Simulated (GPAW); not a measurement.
## MgBr2 (2H monolayer): G0W0 on several meshes in GPAW

Aim: the GW shift of MgBr2 (2H monolayer) against the k mesh.

Main program and level: GPAW 26.7.0; PBE and many-body steps on it, plane waves.

Report form: the programs' logs are mostly left out.

## (1) The structure

The cell holds 3 atoms: 1 Mg and 2 Br. Cell: a = 3.776 Å, b = 3.776 Å, c = 14.300 Å, α = 90.0°, β = 90.0°, γ = 120.0°. Vacuum lies along c.

As a file:

```xyz
3
Lattice="3.7760 0.0000 0.0000 -1.8880 3.2701 0.0000 0.0000 0.0000 14.3000" Properties=species:S:1:pos:R:3
Mg    0.0000    2.1801    7.1500
Br    1.8880    1.0900    8.8224
Br    1.8880    1.0900    5.4776
```

The structure was relaxed with PBE. The runs that relaxed it are not among those shown.

## (2) Empty states on the mesh, 9×9×1 mesh, 296 bands

This step: GPAW 26.7.0; DFT, PBE, plane waves, PAW.

The sums over transitions need many empty states on a uniform mesh; this step solves for them.

run.py reads:

```python
import json
import numpy as np
from gpaw.mpi import world
from gpaw import GPAW

calc = GPAW('gs.gpw').fixed_density(kpts={'size': (9, 9, 1), 'gamma': True},
    parallel={'domain': 1, 'band': 1},
    txt='nscf.txt')
calc.diagonalize_full_hamiltonian(nbands=296)
calc.write('full.gpw', mode='all')
res = {}
kpts = calc.get_ibz_k_points()
res['kpts'] = kpts
res['eigenvalues'] = [calc.get_eigenvalues(kpt=k) for k in range(len(kpts))]
res['n_electrons'] = calc.get_number_of_electrons()

if world.rank == 0:
    with open('result.json', 'w') as f:
        json.dump(res, f, default=lambda x: x.tolist())
```

Command:

```bash
$ mpirun -n 8 gpaw python run.py
```

The job ended after 1.7 min (8 MPI ranks of Arm Neoverse V2, shared host; peak memory 8.6 GiB).

Numbers from this step:

```
gap                                                           : 3.759 eV
k of the valence top                                          : 0, 0, 0
k of the conduction bottom                                    : 0, 0, 0
least direct gap                                              : 3.759 eV
k points computed                                             : 12
lowest point of the top converged band, above the valence top : 80.4178 eV
```

On this mesh the gap is 3.759 eV.

## (3) 9×9×1

G0W0 replaces the xc potential by the self-energy, built once from these orbitals. Only a window of levels is corrected, while the sums run over the empty bands that the input names.

This step: G0W0 on PBE, plane waves, PAW.

run.py reads:

```python
import json
import numpy as np
from gpaw.mpi import world
from gpaw.response.g0w0 import G0W0

gw = G0W0('full.gpw',
    filename='gw',
    kpts=[0],
    bands=(10, 14),
    ecut=48,
    nbands=133,
    truncation='2D',
    integrate_gamma='sphere',
    q0_correction=True,
    frequencies={'type': 'nonlinear', 'domega0': 0.15, 'omega2': 15.0},
    eta=0.1,
    nblocksmax=True)
gw.calculate()
res = {mode: {k: v for k, v in r.items() if k != 'sigma_eskwn'}
       for mode, r in gw.all_results.items()}

if world.rank == 0:
    with open('result.json', 'w') as f:
        json.dump(res, f, default=lambda x: x.tolist())
```

Command:

```bash
$ mpirun -n 8 gpaw python run.py
```

It took 82 s on 8 MPI ranks; peak memory 2.5 GiB.

This step gave:

```
G0W0 gap on the points computed              : 6.231 eV
least direct G0W0 gap on the computed points : 6.231 eV
Z at the valence top                         : 0.8148
Z at the conduction bottom                   : 0.8451
starting gap on the mesh                     : 3.759 eV
k of the valence top                         : 0, 0, 0
k of the conduction bottom                   : 0, 0, 0
```

The gap on the mesh goes from 3.76 eV to 6.23 eV, a correction of +2.47 eV.

## (4) Empty states on the mesh, 6×6×1 mesh, 143 bands

This step: DFT, PBE, plane waves, PAW.

run.py reads:

```python
import json
import numpy as np
from gpaw.mpi import world
from gpaw import GPAW

calc = GPAW('gs.gpw').fixed_density(kpts={'size': (6, 6, 1), 'gamma': True},
    nbands=166,
    convergence={'bands': 143},
    txt='nscf.txt')
calc.write('full.gpw', mode='all')
res = {}
kpts = calc.get_ibz_k_points()
res['kpts'] = kpts
res['eigenvalues'] = [calc.get_eigenvalues(kpt=k) for k in range(len(kpts))]
res['n_electrons'] = calc.get_number_of_electrons()

if world.rank == 0:
    with open('result.json', 'w') as f:
        json.dump(res, f, default=lambda x: x.tolist())
```

Command:

```bash
$ mpirun -n 8 gpaw python run.py
```

Run time: 19 s. Hardware: 8 MPI ranks; peak memory 1.5 GiB; 2.5 min of CPU time.

This step gave:

```yaml
gap: 3.759 eV
k_of_the_valence_top: 0, 0, 0
k_of_the_conduction_bottom: 0, 0, 0
least_direct_gap: 3.759 eV
k_points_computed: 7
lowest_point_of_the_top_converged_band_above_the_valence_top: 48.33 eV
```

On this mesh the gap is 3.759 eV.

## (5) 6×6×1

This step: G0W0 on PBE, plane waves, PAW.

run.py reads:

```python
import json
import numpy as np
from gpaw.mpi import world
from gpaw.response.g0w0 import G0W0

gw = G0W0('full.gpw',
    filename='gw',
    kpts=[0],
    bands=(10, 14),
    ecut=48,
    nbands=133,
    truncation='2D',
    integrate_gamma='sphere',
    q0_correction=True,
    frequencies={'type': 'nonlinear', 'domega0': 0.15, 'omega2': 15.0},
    eta=0.1,
    nblocksmax=True)
gw.calculate()
res = {mode: {k: v for k, v in r.items() if k != 'sigma_eskwn'}
       for mode, r in gw.all_results.items()}

if world.rank == 0:
    with open('result.json', 'w') as f:
        json.dump(res, f, default=lambda x: x.tolist())
```

Command:

```bash
$ mpirun -n 8 gpaw python run.py
```

Wall time 23 s (8 MPI ranks); peak memory 2.4 GiB.

This step gave:

```yaml
g0w0_gap_on_the_points_computed: 6.218 eV
least_direct_g0w0_gap_on_the_computed_points: 6.218 eV
z_at_the_valence_top: 0.8170
z_at_the_conduction_bottom: 0.8407
starting_gap_on_the_mesh: 3.759 eV
k_of_the_valence_top: 0, 0, 0
k_of_the_conduction_bottom: 0, 0, 0
```

Against G0W0 in GPAW (9×9×1 mesh, 133 bands, screening to 48 eV, full frequency, Hilbert transform), the gap moves by −0.013 eV.

## (6) The runs together

Times are wall times on 8 MPI ranks of Arm Neoverse V2, shared host, good to a factor of about two.

```tsv
run	mesh	bands	screening cutoff (eV)	DFT gap (eV)	gap on the mesh (eV)	direct (eV)	time
9×9×1	9×9×1	133	48	3.759	6.231	6.231	82 s
6×6×1	6×6×1	133	48	3.759	6.218	6.218	23 s
```

## (7) Outcome

| Quantity | Value |
| --- | --- |
| 9×9×1 | 6.231 eV |
| 6×6×1 | 6.218 eV |
| known limits | not at the basis limit; no spin-orbit coupling |

In words: 6×6×1: −0.013 eV against 9×9×1. Bands and cutoff are finite, so the gap is not at the basis limit. The miss can reach some tenths of an eV and take either sign; the mesh is an error of its own. These stock PAW sets were not made for GW; the filled d or f shell of Br lies in the frozen core, which bears on start and correction. In the G0W0 runs levels were corrected at 1 k point alone, so a gap called «on the mesh» is the least over those, and an edge elsewhere would be missed. The many-body steps are scalar-relativistic: spin-orbit coupling is not in them.

[Paths, hosts, dates, memory and timing lines, banners, echoed tables and standing remarks are left out of the program output.]

[Logs are printed without paths, hosts, clocks, repeated set-up lines and the standing remarks that a program may print on its own settings, such as how far it seeks lower states.]

[Runs of the session that timed out or met a known fault of the program may be left out.]

[Hosts, paths, dates, database ids (printed as entryN), source tags and the programs' standing remarks are cut or masked in the printed files.]
